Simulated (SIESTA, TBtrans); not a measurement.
# Green-function transport: 7 atomic layers of Si(001) between NiSi2(001) leads (relaxed at zero bias, lead layers held), part 2 of 3

Which level of theory is enough for the transmission of 7 atomic layers of Si(001) between NiSi2(001) leads (relaxed at zero bias, lead layers held)? The current runs along the third cell vector; the first and last atoms are layers of the leads.

SIESTA 5.4.2 and TBtrans 5.4.2; PBE, numerical atomic orbitals (DZP), PseudoDojo norm-conserving files converted to PSML; other levels are named step by step (the session's first sound run).

So far. Step 2 (Relaxation with the leads held): The path lists 4 of the run's 5 geometries; the energy of the last one is missing from the table. From the first geometry to the last the energy changes by -0.248 eV. Step 3 (The electrode): SIESTA lists orbital radii in bohr. The longest on the lead's atoms, 6.84 bohr, is 3.62 Å, so two such orbitals overlap up to 7.24 Å; the nearest atoms of layers two apart are 12.39 Å apart.

### Step 4. The junction at zero bias, case PBE, DZP, periodic

This step: PBE, numerical atomic orbitals (DZP), PseudoDojo norm-conserving files converted to PSML; periodic run of the junction (SIESTA 5.4.2).

System of this step: 7 atomic layers of Si(001) between NiSi2(001) leads as built, then relaxed. The cell holds 45 atoms: 12 Ni and 33 Si. Cell: a = 3.847 Å, b = 3.847 Å, c = 43.805 Å, α = 90.0°, β = 90.0°, γ = 90.0°. Regions: left electrode layer, 12 atoms (4 Ni and 8 Si); scattering region, 21 atoms (4 Ni and 17 Si); right electrode layer, 12 atoms (4 Ni and 8 Si). The structure's axis is c.

The junction runs as a periodic cell, and its Hamiltonian is saved for the transmission.

File DEV.fdf:

```
SystemLabel DEV
NumberOfAtoms 45
NumberOfSpecies 2
%block ChemicalSpeciesLabel
  1 28 Ni
  2 14 Si
%endblock ChemicalSpeciesLabel
LatticeConstant 1.0 Ang
%block LatticeVectors
  3.846661 0.000000 0.000000
  0.000000 3.846661 0.000000
  0.000000 0.000000 43.805500
%endblock LatticeVectors
AtomicCoordinatesFormat Ang
%block AtomicCoordinatesAndAtomicSpecies
  0.000000 0.000000 0.680000 1
  1.923330 0.000000 2.040000 2
  0.000000 1.923330 2.040000 2
  1.923330 1.923330 3.400000 1
  1.923330 0.000000 4.760000 2
  0.000000 1.923330 4.760000 2
  0.000000 0.000000 6.120000 1
  1.923330 0.000000 7.480000 2
  0.000000 1.923330 7.480000 2
  1.923330 1.923330 8.840000 1
  1.923330 0.000000 10.200000 2
  0.000000 1.923330 10.200000 2
  -0.000000 -0.000000 11.553438 1
  1.923330 0.000002 12.894944 2
  -0.000000 1.923330 12.899054 2
  1.923330 1.923331 14.261193 1
  1.923330 -0.000000 15.508320 2
  -0.000000 1.923330 15.688940 2
  -0.000000 -0.000000 17.138363 2
  1.923330 -0.000000 18.534036 2
  1.923330 1.923330 19.878376 2
  -0.000000 1.923330 21.222790 2
  -0.000000 -0.000000 22.567209 2
  1.923330 -0.000000 23.911558 2
  1.923330 1.923330 25.307195 2
  1.923330 -0.000000 26.937248 2
  -0.000000 1.923330 26.756800 2
  -0.000000 -0.000000 28.184442 1
  1.923330 -0.000000 29.550842 2
  -0.000000 1.923330 29.547374 2
  1.923330 1.923330 30.893334 1
  1.923330 -0.000000 32.247669 2
  -0.000000 1.923330 32.253130 2
  0.000000 0.000000 33.605500 1
  1.923330 0.000000 34.965500 2
  0.000000 1.923330 34.965500 2
  1.923330 1.923330 36.325500 1
  1.923330 0.000000 37.685500 2
  0.000000 1.923330 37.685500 2
  0.000000 0.000000 39.045500 1
  1.923330 0.000000 40.405500 2
  0.000000 1.923330 40.405500 2
  1.923330 1.923330 41.765500 1
  1.923330 0.000000 43.125500 2
  0.000000 1.923330 43.125500 2
%endblock AtomicCoordinatesAndAtomicSpecies
XC.Functional GGA
XC.Authors PBE
PAO.BasisSize DZP
PAO.EnergyShift 0.01 Ry
PAO.SplitNorm 0.15
Mesh.Cutoff 300 Ry
ElectronicTemperature 300 K
Spin non-polarized
MaxSCFIterations 200
SCF.MustConverge true
SCF.DM.Tolerance 0.0001
SCF.H.Tolerance 0.001 eV
SCF.Mixer.Method Pulay
SCF.Mixer.Weight 0.05
SCF.Mixer.History 10
WriteMullikenPop 1
%block kgrid.MonkhorstPack
  8 0 0 0.0
  0 8 0 0.0
  0 0 2 0.0
%endblock kgrid.MonkhorstPack
%block TS.Elecs
  Left
  Right
%endblock TS.Elecs
%block TS.Elec.Left
  HS ELEC.TSHS
  DM-init bulk
  chemical-potential Left
  semi-inf-direction -A3
  electrode-position 1
  bulk true
  Eta 0.0001 eV
  Out-of-core true
  tbt.Out-of-core false
%endblock TS.Elec.Left
%block TS.Elec.Right
  HS ELEC.TSHS
  DM-init bulk
  chemical-potential Right
  semi-inf-direction +A3
  electrode-position end -1
  bulk true
  Eta 0.0001 eV
  Out-of-core true
  tbt.Out-of-core false
%endblock TS.Elec.Right
%block TS.ChemPots
  Left
  Right
%endblock TS.ChemPots
%block TS.ChemPot.Left
  mu V/2
  contour.eq
    begin
      C-Left
      T-Left
    end
%endblock TS.ChemPot.Left
%block TS.Contour.C-Left
  part circle
  from -130.0 eV + V/2 to -10 kT + V/2
  points 40
  method g-legendre
%endblock TS.Contour.C-Left
%block TS.Contour.T-Left
  part tail
  from prev to inf
  points 10
  method g-fermi
%endblock TS.Contour.T-Left
%block TS.ChemPot.Right
  mu -V/2
  contour.eq
    begin
      C-Right
      T-Right
    end
%endblock TS.ChemPot.Right
%block TS.Contour.C-Right
  part circle
  from -130.0 eV - V/2 to -10 kT - V/2
  points 40
  method g-legendre
%endblock TS.Contour.C-Right
%block TS.Contour.T-Right
  part tail
  from prev to inf
  points 10
  method g-fermi
%endblock TS.Contour.T-Right
TS.Elecs.Neglect.Principal true
TS.Contours.Eq.Pole 2.5 eV
%block TS.Contours.nEq
  neq
%endblock TS.Contours.nEq
%block TS.Contour.nEq.neq
  part line
  from -|V|/2 - 5 kT to |V|/2 + 5 kT
  delta 0.02 eV
  method mid-rule
%endblock TS.Contour.nEq.neq
Diag.ParallelOverK true
SaveElectrostaticPotential true
DM.UseSaveDM true
SolutionMethod diagon
TS.HS.Save true
```

Run with:

```
$ OMP_NUM_THREADS=1 mpirun -n 4 siesta DEV.fdf > periodic.scf0.out
```

Log:

```text
[set-up: chosen lines alone; mixer, timer, moment and ruler lines and repeats of a warning are left out throughout]
                           *  WELCOME TO SIESTA  *
reinit: Reading from file DEV.fdf
reinit: System Label: DEV
Semicore shell(s) with  8 electrons included in the valence for Ni
# WARNING: This information might be incomplete!
siesta: System type = bulk
initatomlists: Number of atoms, orbitals, and projectors:     45   657   810
redata: Spin configuration                          = none
redata: Mesh Cutoff                                 =   300.0000 Ry
redata: Max. number of SCF Iter                     =      200
Total number of electrons:   348.000000
siesta: k-grid: Number of k-points = 77
Attempting to read DM from file... Failed...
InitMesh: MESH = 48 x 48 x 480 = 1105920
InitMesh: Mesh cutoff (required, used) =   300.000   331.839 Ry
[...]
iscf     Eharris(eV)        E_KS(eV)     FreeEng(eV)     dDmax    Ef(eV) dHmax(eV)
   scf:    1   -56070.071432   -57794.941062   -57794.976547  1.703681 -2.753984154.418059
   scf:    2    72959.949486   -16815.631718   -16815.695184  1.631563 -3.726969**********
   scf:    3   -55765.361472   -58355.072190   -58355.111010  1.766654 -3.355902 94.837874
   scf:    4   -58537.896904   -58497.518673   -58497.551281  0.218794 -3.205687 43.827083
   scf:    5   -58558.828571   -58557.857985   -58557.885939  0.120007 -3.472741 25.749590
   scf:    6   -58541.191802   -58558.573829   -58558.600279  0.047567 -3.522497 30.216249
   scf:    7   -58571.815904   -58570.746692   -58570.767351  0.068691 -3.682949 21.736373
   scf:    8   -58578.969829   -58575.280341   -58575.303632  0.013652 -3.710784 15.309347
   scf:    9   -58580.544281   -58578.361085   -58578.389357  0.010413 -3.728450  8.387469
   scf:   10   -58578.328982   -58579.555597   -58579.594457  0.016151 -3.746618  3.743876
   scf:   11   -58579.107029   -58579.677576   -58579.711336  0.013329 -3.741046  3.246724
   scf:   12   -58579.977297   -58579.832652   -58579.867321  0.019157 -3.743836  2.918039
   scf:   13   -58580.116605   -58580.024855   -58580.062044  0.012651 -3.749030  0.522548
   scf:   14   -58580.071380   -58580.057759   -58580.094643  0.017870 -3.750918  1.242352
   scf:   15   -58580.101019   -58580.095427   -58580.133689  0.007270 -3.752830  0.188406
   scf:   16   -58580.103069   -58580.099840   -58580.138000  0.003710 -3.752676  0.103483
   scf:   17   -58580.102808   -58580.101595   -58580.139914  0.003567 -3.752696  0.032287
   scf:   18   -58580.101952   -58580.101806   -58580.140153  0.000671 -3.752605  0.060744
   scf:   19   -58580.102230   -58580.102070   -58580.140350  0.000501 -3.752361  0.028932
   scf:   20   -58580.102236   -58580.102165   -58580.140450  0.000474 -3.752148  0.016013
   scf:   21   -58580.102215   -58580.102192   -58580.140480  0.000121 -3.752003  0.009218
   scf:   22   -58580.102243   -58580.102219   -58580.140497  0.000076 -3.751891  0.010606
   scf:   23   -58580.102225   -58580.102223   -58580.140505  0.000165 -3.751841  0.009067
   scf:   24   -58580.102270   -58580.102247   -58580.140521  0.000095 -3.751738  0.004639
   scf:   25   -58580.102273   -58580.102260   -58580.140529  0.000055 -3.751660  0.002868
   scf:   26   -58580.102282   -58580.102271   -58580.140534  0.000049 -3.751578  0.001985
   scf:   27   -58580.102282   -58580.102277   -58580.140537  0.000034 -3.751507  0.001465
   scf:   28   -58580.102283   -58580.102280   -58580.140538  0.000035 -3.751462  0.001296
   scf:   29   -58580.102281   -58580.102281   -58580.140538  0.000012 -3.751444  0.001081
   scf:   30   -58580.102282   -58580.102281   -58580.140539  0.000011 -3.751430  0.000863
SCF Convergence by DM+H criterion
max |DM_out - DM_in|         :     0.0000107179
max |H_out - H_in|      (eV) :     0.0008625969
SCF cycle converged after 30 iterations
[...]
siesta: E_KS(eV) =           -58580.1023
[...]
Max    0.422244    constrained
[...]
siesta: Final energy (eV):
siesta:  Band Struct. =   -9760.111413
siesta:       Kinetic =   27221.587327
siesta:       Hartree =   88458.920234
siesta:         Edftu =       0.000000
siesta:       Eso     =       0.000000
siesta:    Ext. field =       0.000000
siesta:         Exch. =   -7875.584086
siesta:         Corr. =    -544.567397
siesta:     Bulk bias =       0.000000
siesta:   Exch.-corr. =   -8420.151483
siesta:  Ion-electron = -205149.269867
siesta:       Ion-ion =   39308.811508
siesta:       Ekinion =       0.000000
siesta: D3 dispersion =       0.000000
siesta:         Total =  -58580.102281
siesta:         Fermi =      -3.751430
[...]
WARNING: BASIS_ENTHALPY and BASIS_HARRIS_ENTHALPY files are deprecated. They will be removed in future releases.
[...]
Job completed
Job completed
```

Wall time 10 min (4 MPI ranks of Arm Neoverse V2, shared host); peak memory 1.9 GiB.

This step gave:

| Quantity | Value |
| --- | --- |
| free energy | -58580.1405 eV |
| Fermi energy | -3.751 eV |
| orbitals | 657 |
| lead step | -0.004434 eV |

This run is periodic; the leads' self-energies come in only at the next step. Counted from each run's Fermi level, the end layer's on-site energies lie 0.0044 eV from those of the bulk electrode, a small step on average. The largest force on an atom between the electrode layers is 0.42 eV/Å.

### Step 5. Transmission at zero bias, case PBE, DZP, periodic

This step: PBE, numerical atomic orbitals (DZP), PseudoDojo norm-conserving files converted to PSML; Hamiltonian of the periodic cell between leads' self-energies (TBtrans 5.4.2).

T(E) comes from the Green function of the saved Hamiltonian with both leads attached, energy by energy.

File TBT.fdf:

```
TS.Voltage 0 eV
TBT.HS DEV.TSHS
%block TBT.k
  14 0 0 0.0
  0 14 0 0.0
  0 0 1 0.0
%endblock TBT.k
%block TBT.Contour.line
  from -1.02 eV to 1.02 eV
  delta 0.04 eV
  method mid-rule
%endblock TBT.Contour.line
TBT.T.Bulk true
TBT.DOS.Gf true
TBT.T.Eig 0
TBT.Elecs.Eta 0.0001 eV
%include DEV.fdf
```

Run with:

```
$ OMP_NUM_THREADS=1 mpirun -n 4 tbtrans TBT.fdf > periodic.tbt0.out
```

Log:

```text
[set-up: chosen lines alone; mixer, timer, moment and ruler lines and repeats of a warning are left out throughout]
                           *  WELCOME TO TBtrans  *
reinit: Reading from file TBT.fdf
reinit: System Label: DEV
tbt: Number of transport k-points = 100
tbt: Electronic temperature (reference)             =  300.0000 K
tbt: No applied bias
tbt:           >> Electrodes <<
tbt: >> Left
tbt:   Chemical shift                               =    0.000000 eV
tbt:   Electronic temperature                       =  300.000000 K
tbt:   Electrode self-energy imaginary Eta          =  0.1000E-03 eV
tbt: >> Right
tbt:   Chemical shift                               =    0.000000 eV
tbt:   Electronic temperature                       =  300.000000 K
tbt:   Electrode self-energy imaginary Eta          =  0.1000E-03 eV
ts:              >> TBtrans contour <<
 Left principal cell is perfect!
 Right principal cell is perfect!
Region (21): [A]-device
  [ 13 -- 33 ]
  [ 1 -- 12 ]
  [ 13 -- 19 ]
  [ 34 -- 45 ]
Region (3): [TRI] device region
tbt: [memory] sum of electrode and sparse: 25.665 MB
tbt: Estimated file size of DEV.TBT.nc: 12.851 MB
[...]
Currents (ensure entire Fermi function window):
Left -> Right, V [V] / I [A]:  0.00000     V /  0.00000     A
Left -> Right, V [V] / P [W]:  0.00000     V /  0.00000     W
```

Run time: 8.5 min. Hardware: 4 MPI ranks; peak memory 0.3 GiB.

This step gave:

- transmission at the Fermi level: 0.1324
- open channels of the lead: 0.9840
- conductance: 0.1342 G₀
- conductance per area: 7.03e13 S/m²

One spin. The transmission by energy, zero at the Fermi level:

```
energy (eV)  transmission
     -1.000         0.178
     -0.920         0.150
     -0.880         0.158
     -0.800         0.158
     -0.720         0.135
     -0.640         0.117
     -0.600         0.111
     -0.520         0.101
     -0.440         0.111
     -0.360        0.0825
     -0.320         0.125
     -0.240         0.105
     -0.160         0.122
     -0.120         0.149
     -0.080         0.168
     -0.040         0.124
      0.000         0.132
      0.040         0.138
      0.120         0.109
      0.160         0.170
      0.240         0.130
      0.320         0.155
      0.360         0.182
      0.440         0.186
      0.520         0.229
      0.600         0.269
      0.640         0.243
      0.720         0.247
      0.800         0.272
      0.880         0.325
      0.920         0.362
      1.000         0.422
```

At the mean Fermi level; k in fractions of b1, b2. Transmission by k, the first 40 of 100 rows:

```csv
k1,k2,weight,t
-0.4286,0,0.0102,2.04e-11
-0.3571,0,0.0102,8.16e-5
-0.2857,0,0.0102,0.001448
-0.2143,0,0.0102,0.09363
-0.1429,0,0.0102,0.1033
-0.07143,0,0.0102,0.2196
0,0,0.005102,0.5033
0.5,0,0.005102,1.49e-11
-0.4286,0.07143,0.0102,1.14e-9
-0.3571,0.07143,0.0102,1.63e-10
-0.2857,0.07143,0.0102,0.002721
-0.2143,0.07143,0.0102,0.02661
-0.1429,0.07143,0.0102,0.05773
-0.07143,0.07143,0.0102,0.2791
0,0.07143,0.0102,0.2145
0.07143,0.07143,0.0102,0.2791
0.1429,0.07143,0.0102,0.05773
0.2143,0.07143,0.0102,0.02661
0.2857,0.07143,0.0102,0.002721
0.3571,0.07143,0.0102,1.63e-10
0.4286,0.07143,0.0102,1.14e-9
0.5,0.07143,0.0102,9.85e-10
-0.4286,0.1429,0.0102,6.53e-10
-0.3571,0.1429,0.0102,4.73e-9
-0.2857,0.1429,0.0102,4.96e-9
-0.2143,0.1429,0.0102,0.04445
-0.1429,0.1429,0.0102,0.07853
-0.07143,0.1429,0.0102,0.06092
0,0.1429,0.0102,0.09687
0.07143,0.1429,0.0102,0.06092
0.1429,0.1429,0.0102,0.07853
0.2143,0.1429,0.0102,0.04445
0.2857,0.1429,0.0102,4.96e-9
0.3571,0.1429,0.0102,4.73e-9
0.4286,0.1429,0.0102,6.53e-10
0.5,0.1429,0.0102,5.21e-10
-0.4286,0.2143,0.0102,1.31e-10
-0.3571,0.2143,0.0102,0.002301
-0.2857,0.2143,0.0102,0.0322
-0.2143,0.2143,0.0102,0.3584
```

Mulliken DOS an atom, one spin over height of the atomic layer and energy from the Fermi level.

Ten even steps from '0' (0.03 states/eV) to '9' (2.77 states/eV), each cell a mean:
```
0000000000000000
0000000000000000
0000000000000000
0000000000000000
0000000000000000
0001100000110000
0000000000000000
0000000000000000
0000000000000000
0000000001122121
0000001236699565
0000000000000000
0000000000000000
4152311111112020
5262321112113020
0000000000000000
0000000000000000
0000000000000000
0000000000000000
0000000000000000
0000000000000000
0000000000000000
```
Columns: height of the atomic layer (Å) from 11.6 to 32.3 (not evenly spaced); rows upwards: energy from the Fermi level (eV) from -1 to 1.

One spin. Table of open channels of the lead by energy, zero at the Fermi level:

```
energy (eV)  open channels of the lead
     -1.000                       1.24
     -0.920                       1.12
     -0.800                      0.994
     -0.720                      0.872
     -0.600                      0.954
     -0.520                      0.933
     -0.440                      0.831
     -0.320                      0.894
     -0.240                      0.841
     -0.160                       1.00
     -0.040                      0.943
      0.000                      0.984
      0.040                       1.02
      0.160                       1.23
      0.240                       1.21
      0.320                       1.37
      0.440                       1.43
      0.520                       1.51
      0.600                       1.53
      0.720                       1.56
      0.800                       1.82
      0.920                       2.02
      1.000                       1.90
```

One spin; device region. Density of states, device against energy, zero at the Fermi level; read off at these points:

```csv
energy (eV),"density of states, device (states/eV)"
-1.000,1.61
-0.920,1.80
-0.800,1.40
-0.720,1.44
-0.600,1.28
-0.520,3.05
-0.440,2.16
-0.320,2.98
-0.280,53.0
-0.240,1.61
-0.160,1.66
-0.040,1.96
0.000,1.84
0.040,2.01
0.080,62.8
0.160,3.15
0.240,2.58
0.320,2.43
0.440,2.93
0.520,2.69
0.600,3.62
0.720,3.08
0.800,3.13
0.920,3.62
1.000,3.93
```

The conductance is 0.134 G0. By hand: With G0 = 2e²/h = 77.48 µS, G = 0.134 × 77.48 µS = 10.4 µS, a resistance of 96.2 kΩ a cell. Per area that is a resistance of 0.0142 Ω µm², or 12.3 fΩ m² once the contact resistance of the lead's 0.9904 channels (thermal mean) is taken off.

[end of part 2 of 3]

[Logs are printed without paths, hosts, clocks, repeated set-up lines and the standing remarks that a program may print on its own settings, such as how far it seeks lower states.]

[Hosts, paths, dates, database ids (printed as entryN), source tags and the programs' standing remarks are cut or masked in the printed files.]

[The hand estimate by Mott's formula is printed only where it lies within 25 % of the full integral.]
